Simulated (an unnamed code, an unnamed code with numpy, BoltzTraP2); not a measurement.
# Strain and the band edges of NaCuBr2 (invented, alpha-NaFeO2 type)

Wanted: volume and shear deformation potentials of NaCuBr2 (invented, alpha-NaFeO2 type), with elastic constants from the same runs. The cell was relaxed beforehand at this level; its volume lies 6.9 % under that of the starting entry.

Method: DFT PBEsol, scalar-relativistic, plane waves, PAW, in the unnamed code.

This is a report of a sequence of runs, with most program output left out.

## 1. Set-up

It takes space group R-3m (No. 166, trigonal). Conventional cell: a = 3.936 Å, b = 3.936 Å, c = 19.389 Å, α = 90.00°, β = 90.00°, γ = 120.00°. Nearest to Na lie 6 Br at 2.92 Å. Nearest to Cu lie 6 Br at 2.67 Å. Br has 3 Cu at 2.67 Å and 3 Na at 2.92 Å nearest. Farther neighbours and most contacts between anions are not listed.

As a file:

```cif
data_structure
_symmetry_space_group_name_H-M 'P 1'
_symmetry_Int_Tables_number 1
_cell_length_a 6.8510
_cell_length_b 6.8510
_cell_length_c 6.8510
_cell_angle_alpha 33.387
_cell_angle_beta 33.387
_cell_angle_gamma 33.387
_cell_volume 86.71
loop_
_atom_site_label
_atom_site_type_symbol
_atom_site_fract_x
_atom_site_fract_y
_atom_site_fract_z
_atom_site_occupancy
Na1 Na 0.00000 0.00000 0.00000 1
Cu2 Cu 0.50000 0.50000 0.50000 1
Br3 Br 0.23854 0.23854 0.23854 1
Br4 Br 0.76146 0.76146 0.76146 1
```

## 2. Tighter thresholds

The runs that follow take small differences, which need a base closer to rest than an ordinary relaxation gives.

input.yaml

```yaml
crystal:
  lattice:
    - [1.9679503737, 1.136196678, 6.4631666478]
    - [-1.9679503737, 1.136196678, 6.4631666478]
    - [0.0, -2.272393356, 6.4631666478]
  atoms:
    - { symbol: Na, position: [1.0, 0.0, 0.0] }
    - { symbol: Cu, position: [0.5, 0.5, 0.5] }
    - { symbol: Br, position: [0.2385382452, 0.2385382452, 0.2385382452] }
    - { symbol: Br, position: [0.7614617548, 0.7614617548, 0.7614617548] }
kpoints:
  mp_grid: { grid: [9, 9, 9] }
hamiltonian:
  xc: pbesol
scf:
  occupations: { method: fixed }
output:
  forces: true
  stress: true
  eigenvalues: true
  write_density: true
  write_potential: true
  elf: true
  volumetric_format: npy
relax:
  adjacent_minimum: "off"
  f_tol: 0.001
  max_steps: 60
  cell: { stress_tol: 0.01 }
```

On the command line:

```bash
$ dft run input.yaml --threads 2 --pin off --max-ram 5120MiB --backend cpu --events-out ev --progress --plain --runs-dir out
```

It took 22 s on 2 threads of Arm Neoverse V2, shared host; peak memory 0.47 GiB.

Step by step:

| step | energy less that of the first step (eV) | largest force component (eV/Å) | pressure (GPa) | volume (Å³) |
| --- | --- | --- | --- | --- |
| 1 | 0.0000 | 0.0021 | -0.02 | 86.71 |
| 2 | 0.0000 | 0.0003 | 0.00 | 86.69 |
| 3 | 0.0000 | 0.0006 | 0.00 | 86.68 |
| 4* | 0.0000 | 0.0006 | 0.00 | 86.68 |

Relaxation steps marked * repeat the geometry before them on a plane-wave basis chosen anew for their cell, so energy and pressure can jump there.

Forces are held to the 12 operations that the run works with; a distortion that breaks them can't arise in this run.

| conventional cell, symmetrised | before | after | change |
| --- | --- | --- | --- |
| a (Å) | 3.936 | 3.934 | -0.1 % |
| b (Å) | 3.936 | 3.934 | -0.1 % |
| c (Å) | 19.389 | 19.404 | +0.1 % |
| volume (Å³/atom) | 21.68 | 21.67 | -0.0 % |

The relaxed structure:

```xyz
4
Lattice="1.9669 1.1356 6.4679 -1.9669 1.1356 6.4679 0.0000 -2.2712 6.4679" Properties=species:S:1:pos:R:3 pbc="T T T"
Na    1.9669    1.1356    6.4679
Cu    0.0000    0.0000    9.7019
Br    0.0000    0.0000    4.6283
Br    0.0000    0.0000   14.7756
```

Numbers from this step:

| Property | Result |
| --- | --- |
| free energy | -13540.6937 eV |
| pressure | 5.65e-4 GPa |
| energy per atom | -3385.1734 eV |
| volume per atom | 21.67 Å³ |
| VBM k | 0.4444, 0.4444, 0.4444 |
| CBM k | 0, 0, 0 |
| gap on the ground-state mesh | 1.205 eV |
| direct gap on the ground-state mesh | 1.253 eV |

## 3. Effective masses

Central differences along 13 directions give the curvature at each extremum. Two step lengths are used, which the caption names.

input.yaml

```yaml
crystal:
  lattice:
    - [1.9669105749, 1.1355963499, 6.4679436437]
    - [-1.9669105749, 1.1355963499, 6.4679436437]
    - [0.0, -2.2711926998, 6.4679436437]
  atoms:
    - { symbol: Na, position: [1.0, 0.0, 0.0] }
    - { symbol: Cu, position: [0.5, 0.5, 0.5] }
    - { symbol: Br, position: [0.2385236408, 0.2385236408, 0.2385236408] }
    - { symbol: Br, position: [0.7614763592, 0.7614763592, 0.7614763592] }
kpoints:
  mp_grid: { grid: [9, 9, 9] }
hamiltonian:
  xc: pbesol
scf:
  occupations: { method: gaussian, width: 0.01 }
  n_extra_bands: 10
output:
  eigenvalues: true
  eigenstates:
    kpoints:
      - [0.0, 0.0, 0.0]
      - [0.002504348, -0.002504348, 0.0]
      - [0.001445886, 0.001445886, -0.002891772]
      - [0.008235242, 0.008235242, 0.008235242]
      - [0.002793238, -0.000748446, -0.002044792]
      - [0.000748446, -0.002793238, 0.002044792]
      - [0.007594037, 0.004052354, 0.005823195]
      - [-0.004052354, -0.007594037, -0.005823195]
      [... 151 more points cut here ...]
checkpoint:
  read: start.run
  write: ck
  compress: false
  write_wavefunctions: false
  write_every: 100000
```

Wall time 11 s (2 threads); peak memory 0.46 GiB; 22 s of CPU time.

Numbers from this step:

* free energy: -13540.6938 eV
* gap: 1.204 eV
* least direct gap at the extrema: 1.253 eV

Principal masses from central differences at 0.008 and 0.03 1/Å; none where several bands meet, where no mass tensor could be fitted or where the gap at the point is too small for a parabola. Band extrema:

| band | point | k1 | k2 | k3 | valleys in the zone | degeneracy | E - E_VBM (eV) | direct gap there (eV) | m1 (m_e) | m2 (m_e) | m3 (m_e) | DOS mass of one valley (m_e) | conductivity mass (m_e) | non-parabolicity (1/eV) |
| --- | --- | --- | --- | --- | --- | --- | --- | --- | --- | --- | --- | --- | --- | --- |
| conduction | Γ | 0 | 0 | 0 | 1 | 1 | 1.204 | 1.253 | 0.239 | 0.239 | 0.247 | 0.242 | 0.242 | - |
| valence | T | -0.5 | -0.5 | -0.5 | 1 | 2 | 0 | 2.774 | - | - | - | - | - | - |
| valence | F | 0 | -0.5 | -0.5 | 3 | 1 | -0.0573 | 2.267 | 0.897 | 4.95 | 9.5 | 3.48 | 2.11 | - |

The refined gap is 1.204 eV, within a few meV of the value on the ground-state mesh.

## 4. Strained cell: uniform, +0.5 %

Uniform scaling of the cell gives the volume potentials and the stiffness against it.

The cell differs from the one that the last finished run ended in (a 6.855 → 6.889 Å, b 6.855 → 6.889 Å, c 6.855 → 6.889 Å).

input.yaml

```yaml
crystal:
  lattice:
    - [1.9767451278, 1.1412743316, 6.5002833619]
    - [-1.9767451278, 1.1412743316, 6.5002833619]
    - [0.0, -2.2825486633, 6.5002833619]
  atoms:
    - { symbol: Na, position: [1.0, 0.0, 0.0] }
    - { symbol: Cu, position: [0.5, 0.5, 0.5] }
    - { symbol: Br, position: [0.2385236408, 0.2385236408, 0.2385236408] }
    - { symbol: Br, position: [0.7614763592, 0.7614763592, 0.7614763592] }
kpoints:
  mp_grid: { grid: [6, 6, 6] }
hamiltonian:
  xc: pbesol
scf:
  occupations: { method: gaussian, width: 0.01 }
  n_extra_bands: 8
output:
  forces: true
  stress: true
  eigenvalues: true
  eigenstates: { kpoints: [[0.0, 0.0, 0.0], [0.5, 0.5, 0.5]] }
  write_potential: true
  volumetric_format: npy
relax:
  adjacent_minimum: "off"
  f_tol: 0.002
  max_steps: 30
```

Run time: 7.1 s. Hardware: 2 threads; peak memory 0.4 GiB; 14 s of CPU time.

Step by step:

| step | energy less that of the first step (eV) | largest force component (eV/Å) |
| --- | --- | --- |
| 1 | 0.0000 | 0.0294 |
| 2 | -0.0001 | 0.0080 |
| 3 | -0.0002 | 0.0000 |

Forces are held to the 12 operations that the run works with; a distortion that breaks them can't arise in this run.

Final coordinates:

```xyz
4
Lattice="1.9767 1.1413 6.5003 -1.9767 1.1413 6.5003 0.0000 -2.2825 6.5003" Properties=species:S:1:pos:R:3 pbc="T T T"
Na    1.9767    1.1413    6.5003
Cu    0.0000    0.0000    9.7504
Br    0.0000    0.0000    4.6461
Br    0.0000    0.0000   14.8548
```

From the run's Fermi level; bands 1 to 21 are filled. Levels at the listed points:

| k1 | k2 | k3 | band 19 (eV) | band 20 (eV) | band 21 (eV) | band 22 (eV) | band 23 (eV) | band 24 (eV) |
| --- | --- | --- | --- | --- | --- | --- | --- | --- |
| 0 | 0 | 0 | -1.469 | -0.6226 | -0.6226 | 0.5772 | 2.819 | 5.726 |
| 0.5 | 0.5 | 0.5 | -1.475 | -0.5772 | -0.5772 | 2.131 | 2.744 | 4.826 |

The pressure is -0.54 GPa.

## 5. Strained cell: uniform, -0.5 %

The opposite sign, so that central differences cancel the even orders.

The cell differs from the one that the last finished run ended in (a 6.889 → 6.821 Å, b 6.889 → 6.821 Å, c 6.889 → 6.821 Å).

Edit input.yaml of step 4 so:

```diff
@@ -2,5 +2,5 @@
   lattice:
-    - [1.9767451278, 1.1412743316, 6.5002833619]
-    - [-1.9767451278, 1.1412743316, 6.5002833619]
-    - [0.0, -2.2825486633, 6.5002833619]
+    - [1.957076022, 1.1299183681, 6.4356039255]
+    - [-1.957076022, 1.1299183681, 6.4356039255]
+    - [0.0, -2.2598367363, 6.4356039255]
   atoms:
```

It took 6.3 s on 2 threads; peak memory 0.4 GiB; 12 s of CPU time.

Relaxation path:

| step | energy less that of the first step (eV) | largest force component (eV/Å) |
| --- | --- | --- |
| 1 | 0.0000 | 0.0325 |
| 2 | -0.0002 | 0.0089 |
| 3 | -0.0002 | 0.0000 |

Forces are held to the 12 operations that the run works with; a distortion that breaks them can't arise in this run.

Final coordinates:

```xyz
4
Lattice="1.9571 1.1299 6.4356 -1.9571 1.1299 6.4356 0.0000 -2.2598 6.4356" Properties=species:S:1:pos:R:3 pbc="T T T"
Na    1.9571    1.1299    6.4356
Cu    0.0000    0.0000    9.6534
Br    0.0000    0.0000    4.6106
Br    0.0000    0.0000   14.6963
```

From the run's Fermi level; bands 1 to 21 are filled. Levels at the listed points:

| k1 | k2 | k3 | band 19 (eV) | band 20 (eV) | band 21 (eV) | band 22 (eV) | band 23 (eV) | band 24 (eV) |
| --- | --- | --- | --- | --- | --- | --- | --- | --- |
| 0 | 0 | 0 | -1.568 | -0.6795 | -0.6795 | 0.6275 | 2.774 | 5.706 |
| 0.5 | 0.5 | 0.5 | -1.572 | -0.6275 | -0.6275 | 2.212 | 2.763 | 4.899 |

The pressure is 0.60 GPa.

## 6. Strained cell: along x, +0.5 %

A stretch along x gives the potentials and stresses for that axis.

Edit input.yaml of step 5 so:

```diff
@@ -2,5 +2,5 @@
   lattice:
-    - [1.957076022, 1.1299183681, 6.4356039255]
-    - [-1.957076022, 1.1299183681, 6.4356039255]
-    - [0.0, -2.2598367363, 6.4356039255]
+    - [1.9767451278, 1.1355963499, 6.4679436437]
+    - [-1.9767451278, 1.1355963499, 6.4679436437]
+    - [0.0, -2.2711926998, 6.4679436437]
   atoms:
```

Wall time 18 s (2 threads); peak memory 0.45 GiB; 36 s of CPU time.

The steps of the relaxation:

| step | energy less that of the first step (eV) | largest force component (eV/Å) |
| --- | --- | --- |
| 1 | 0.0000 | 0.0097 |
| 2 | 0.0000 | 0.0079 |
| 3 | -0.0001 | 0.0049 |
| 4 | -0.0001 | 0.0005 |
| 5 | -0.0001 | 0.0005 |

The run keeps the 4 symmetry operations that it works with, so distortions that break them were not tested.

The atoms that moved most (Å):

| atom | dx | dy | dz | length |
| --- | --- | --- | --- | --- |
| Br4 | 0.000 | -0.010 | 0.001 | 0.010 |
| Br3 | 0.000 | 0.010 | -0.001 | 0.010 |

Final coordinates:

```xyz
4
Lattice="1.9767 1.1356 6.4679 -1.9767 1.1356 6.4679 0.0000 -2.2712 6.4679" Properties=species:S:1:pos:R:3 pbc="T T T"
Na    1.9767    1.1356    6.4679
Cu    0.0000    0.0000    9.7019
Br    0.0000    0.0104    4.6268
Br    0.0000   -0.0104   14.7770
```

From the run's Fermi level; bands 1 to 21 are filled. Levels at the listed points:

| k1 | k2 | k3 | band 19 (eV) | band 20 (eV) | band 21 (eV) | band 22 (eV) | band 23 (eV) | band 24 (eV) |
| --- | --- | --- | --- | --- | --- | --- | --- | --- |
| 0 | 0 | 0 | -1.507 | -0.6598 | -0.6376 | 0.5883 | 2.792 | 5.661 |
| 0.5 | 0.5 | 0.5 | -1.514 | -0.6134 | -0.5883 | 2.149 | 2.744 | 4.858 |

From the first step to the last the energy fell by 0.000 eV, and the largest move was 0.010 Å (Br4 and 1 other atom alike).

## 7. Strained cell: along x, -0.5 %

Edit input.yaml of step 6 so:

```diff
@@ -2,4 +2,4 @@
   lattice:
-    - [1.9767451278, 1.1355963499, 6.4679436437]
-    - [-1.9767451278, 1.1355963499, 6.4679436437]
+    - [1.957076022, 1.1355963499, 6.4679436437]
+    - [-1.957076022, 1.1355963499, 6.4679436437]
     - [0.0, -2.2711926998, 6.4679436437]
```

Elapsed: 20 s, on 2 threads; peak memory 0.44 GiB.

Step by step:

| step | energy less that of the first step (eV) | largest force component (eV/Å) |
| --- | --- | --- |
| 1 | 0.0000 | 0.0094 |
| 2 | 0.0000 | 0.0075 |
| 3 | -0.0001 | 0.0047 |
| 4 | -0.0001 | 0.0004 |
| 5 | -0.0001 | 0.0004 |

The run keeps the 4 symmetry operations that it works with, so distortions that break them were not tested.

Final coordinates:

```xyz
4
Lattice="1.9571 1.1356 6.4679 -1.9571 1.1356 6.4679 0.0000 -2.2712 6.4679" Properties=species:S:1:pos:R:3 pbc="T T T"
Na    1.9571    1.1356    6.4679
Cu    0.0000    0.0000    9.7019
Br    0.0000   -0.0091    4.6299
Br    0.0000    0.0091   14.7739
```

From the run's Fermi level; bands 1 to 21 are filled. Levels at the listed points:

| k1 | k2 | k3 | band 19 (eV) | band 20 (eV) | band 21 (eV) | band 22 (eV) | band 23 (eV) | band 24 (eV) |
| --- | --- | --- | --- | --- | --- | --- | --- | --- |
| 0 | 0 | 0 | -1.541 | -0.6758 | -0.6544 | 0.6037 | 2.791 | 5.683 |
| 0.5 | 0.5 | 0.5 | -1.545 | -0.6277 | -0.6037 | 2.183 | 2.752 | 4.851 |

From the first step to the last the energy fell by 0.000 eV, and the largest move was 0.009 Å (Br3 and 1 other atom alike).

## 8. Strained cell: along z, +0.5 %

A stretch along z gives the potentials and stresses for that axis.

The cell differs from the one that the last finished run ended in (a 6.852 → 6.886 Å, b 6.852 → 6.886 Å, c 6.855 → 6.886 Å).

Edit input.yaml of step 7 so:

```diff
@@ -2,5 +2,5 @@
   lattice:
-    - [1.957076022, 1.1355963499, 6.4679436437]
-    - [-1.957076022, 1.1355963499, 6.4679436437]
-    - [0.0, -2.2711926998, 6.4679436437]
+    - [1.9669105749, 1.1355963499, 6.5002833619]
+    - [-1.9669105749, 1.1355963499, 6.5002833619]
+    - [0.0, -2.2711926998, 6.5002833619]
   atoms:
```

It took 6.9 s on 2 threads; peak memory 0.39 GiB; 13 s of CPU time.

From the run's Fermi level; bands 1 to 21 are filled. Levels at the listed points:

| k1 | k2 | k3 | band 19 (eV) | band 20 (eV) | band 21 (eV) | band 22 (eV) | band 23 (eV) | band 24 (eV) |
| --- | --- | --- | --- | --- | --- | --- | --- | --- |
| 0 | 0 | 0 | -1.502 | -0.6387 | -0.6387 | 0.5918 | 2.818 | 5.746 |
| 0.5 | 0.5 | 0.5 | -1.506 | -0.5918 | -0.5918 | 2.165 | 2.751 | 4.818 |

## 9. Strained cell: along z, -0.5 %

The cell differs from the one that the last finished run ended in (a 6.886 → 6.825 Å, b 6.886 → 6.825 Å, c 6.886 → 6.825 Å, α 33.2 → 33.5°, β 33.2 → 33.5°, γ 33.2 → 33.5°).

Edit input.yaml of step 8 so:

```diff
@@ -2,5 +2,5 @@
   lattice:
-    - [1.9669105749, 1.1355963499, 6.5002833619]
-    - [-1.9669105749, 1.1355963499, 6.5002833619]
-    - [0.0, -2.2711926998, 6.5002833619]
+    - [1.9669105749, 1.1355963499, 6.4356039255]
+    - [-1.9669105749, 1.1355963499, 6.4356039255]
+    - [0.0, -2.2711926998, 6.4356039255]
   atoms:
```

Wall time 6.9 s (2 threads); peak memory 0.39 GiB.

From the run's Fermi level; bands 1 to 21 are filled. Levels at the listed points:

| k1 | k2 | k3 | band 19 (eV) | band 20 (eV) | band 21 (eV) | band 22 (eV) | band 23 (eV) | band 24 (eV) |
| --- | --- | --- | --- | --- | --- | --- | --- | --- |
| 0 | 0 | 0 | -1.533 | -0.6621 | -0.6621 | 0.6118 | 2.776 | 5.688 |
| 0.5 | 0.5 | 0.5 | -1.54 | -0.6118 | -0.6118 | 2.178 | 2.757 | 4.906 |

## 10. Deformation potentials

Levels of different cells share no zero. Differences between bands need none; single edges are taken against a deep semicore band.

This step: DFT PBEsol, scalar-relativistic, plane waves, PAW (unnamed code with numpy post-processing).

Numbers from this step:

```yaml
modulus_for_uniform_scaling_voigt: 37.9 GPa
conduction_volume_potential: -4.882 eV, from the deepest semicore band
valence_volume_potential: -1.529 eV, from the deepest semicore band
longitudinal_constants: 43.9, 43.9, 54.1 GPa, along x, y and z of the run's Cartesian frame, ions relaxed
effective_acoustic_potentials: 5.06, 2.3 eV, electrons and holes, as the scattering model takes them: the volume part, with a shear part where a uniaxial potential or b and d were obtained; below cubic symmetry the r.m.s. over the strain directions that were run, each counted once
bulk_modulus: 37.7 GPa
volume_deformation_potential_of_the_gap: -3.353 eV, dE_gap/dlnV
pressure_coefficient_of_the_gap: 90.3 meV/GPa
```

Central differences at +-0.005; hydro per unit volume strain; mean over a degenerate set; potential at the nuclei: smooth potential under a Gaussian of 0.2 Å, mean over atoms; neither reference gives absolute potentials. Deformation, by row:

| strain | band | point | kx (Å⁻¹) | ky (Å⁻¹) | kz (Å⁻¹) | dE/d(strain), from the electrostatic potential at the nuclei (eV) | the same from the deepest semicore band (eV) | lowest branch less the mean (eV) | highest branch less the mean (eV) |
| --- | --- | --- | --- | --- | --- | --- | --- | --- | --- |
| hydro | conduction | Γ | 0 | 0 | 0 | - | -4.882 | - | - |
| hydro | valence | T | 0 | 0 | -0.486 | - | -1.529 | 0 | 0 |
| xx | conduction | Γ | 0 | 0 | 0 | - | -4.563 | - | - |
| xx | valence | T | 0 | 0 | -0.486 | - | -1.534 | -2.45 | 2.45 |
| zz | conduction | Γ | 0 | 0 | 0 | - | -5.506 | - | - |
| zz | valence | T | 0 | 0 | -0.486 | - | -1.506 | 0 | 0 |

One per cent more volume, by uniform scaling, moves the gap of 1.20 eV by -34 meV.

## 11. Outcome

- modulus for uniform scaling (Voigt): 37.9 GPa
- conduction volume potential: -4.882 eV, from the deepest semicore band
- valence volume potential: -1.529 eV, from the deepest semicore band
- longitudinal constants: 43.9, 43.9, 54.1 GPa, along x, y and z of the run's Cartesian frame, ions relaxed
- effective acoustic potentials: 5.06, 2.3 eV, electrons and holes, as the scattering model takes them: the volume part, with a shear part where a uniaxial potential or b and d were obtained; below cubic symmetry the r.m.s. over the strain directions that were run, each counted once
- bulk modulus: 37.7 GPa
- volume deformation potential of the gap: -3.353 eV, dE_gap/dlnV
- pressure coefficient of the gap: 90.3 meV/GPa

In words: The gap changes by -3.35 eV per unit of uniform volume strain, and by 90 meV per GPa of hydrostatic pressure. Uniform shrinking of the cell opens the gap. Differences between bands need no reference. Shifts of a single edge depend on the reference, and the one used here is not absolute. Spin–orbit coupling is left out, which can shift and split bands of the heavier elements. The structure was built on a prototype and is not known to exist; its stability against other structures was not tested. An elastic constant combination is negative: this structure is mechanically unstable.

[Launcher and loader lines and one remark on files are left out of these logs.]

[Logs are printed without paths, hosts, clocks, repeated set-up lines and the standing remarks that a program may print on its own settings, such as how far it seeks lower states.]

[Hosts, paths, dates, database ids (printed as entryN), source tags and the programs' standing remarks are cut or masked in the printed files.]
